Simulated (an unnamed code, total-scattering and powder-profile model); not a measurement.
# A powder scan of K2Mn

Simulated profile: kinematic lines, pseudo-Voigt shape with a Gaussian part from the instrument and a Lorentzian part 0.9λ/(D cos θ) + 4ε tan θ from the sample; no absorption or asymmetry.

Set-up: Mo Kα1+Kα2 X-rays, λ = 0.709319 Å (Kα1); 2° to 25° in steps of 0.02°; instrument width H² = U tan²θ + V tan θ + W with U = 0.00713, V = -0.00724, W = 0.00733 deg²; strongest peak 30000 counts, Poisson noise, background 2 % of it at low angle. The phase is pure K2Mn. A made-up structure: cell and coordinates come from a PBEsol relaxation of a made-up starting structure. Peaks picked from the smoothed scan:

```csv
2θ (°),height,FWHM (°)
4.668,37.2,0.160
9.340,2.1,0.179
12.618,100.0,0.197
14.026,10.2,0.195
14.840,36.8,0.207
15.711,27.1,0.237
17.536,1.0,0.209
18.739,6.6,0.234
20.464,11.0,0.258
21.034,11.0,0.230
21.570,2.4,0.172
23.973,11.1,0.236
24.594,19.8,0.268
```

Picked widths are read at half the prominence, so those of peaks with close neighbours or at the end of the range are artefacts. Each line has a Kα2 partner, which isn't picked apart here.

Q: What cell do the peaks give, and how far can it be trusted?

On tetragonal axes (1/d² = (h² + k²)/a² + l²/c²) the peaks free of neighbours at other d are 4.668° = 002, 12.618° = 103, 14.026° = 006, 14.840° = 110, 18.739° = 008, 20.464° = 116, 21.034° = 200, 21.570° = 202, 24.594° = 213. Least squares on the picked positions gives a = 3.8853 Å, c = 17.4286 Å, r.m.s. 0.0062° in 2θ. The other picked peaks are weak, overlap or lie at the end of the range, and are left out of the fit. Where Kα1 and Kα2 aren't resolved the maximum lies above the Kα1 position, which biases the cell low.

The simulation used a = 3.8878 Å, c = 17.4427 Å in I4/mmm, with crystallites of 40 nm and microstrain 0.001; 17 lines above 0.2 % of the strongest lie in the range and 13 maxima were picked. The fitted edges miss the true ones by up to 0.0141 Å.

All indices obey h+k+l=2n, so the lattice is body-centred (I). The space group sets no further condition on zones or rows. Absences alone leave I4, I-4, I4/m, I422, I4mm, I-4m2, I-42m and I4/mmm; intensities must choose among them.

Cost of the run (unnamed code, cell relaxation, PBEsol, spin-polarised, K2Mn, 3 atoms, k-mesh 8×8×8, cutoff 420 eV): 2.2 min of wall time on 4 threads of Arm Neoverse V1, shared host.

[Logs are printed without paths, hosts, clocks, repeated set-up lines and the standing remarks that a program may print on its own settings, such as how far it seeks lower states.]

[A formula made up here can match a known compound.]
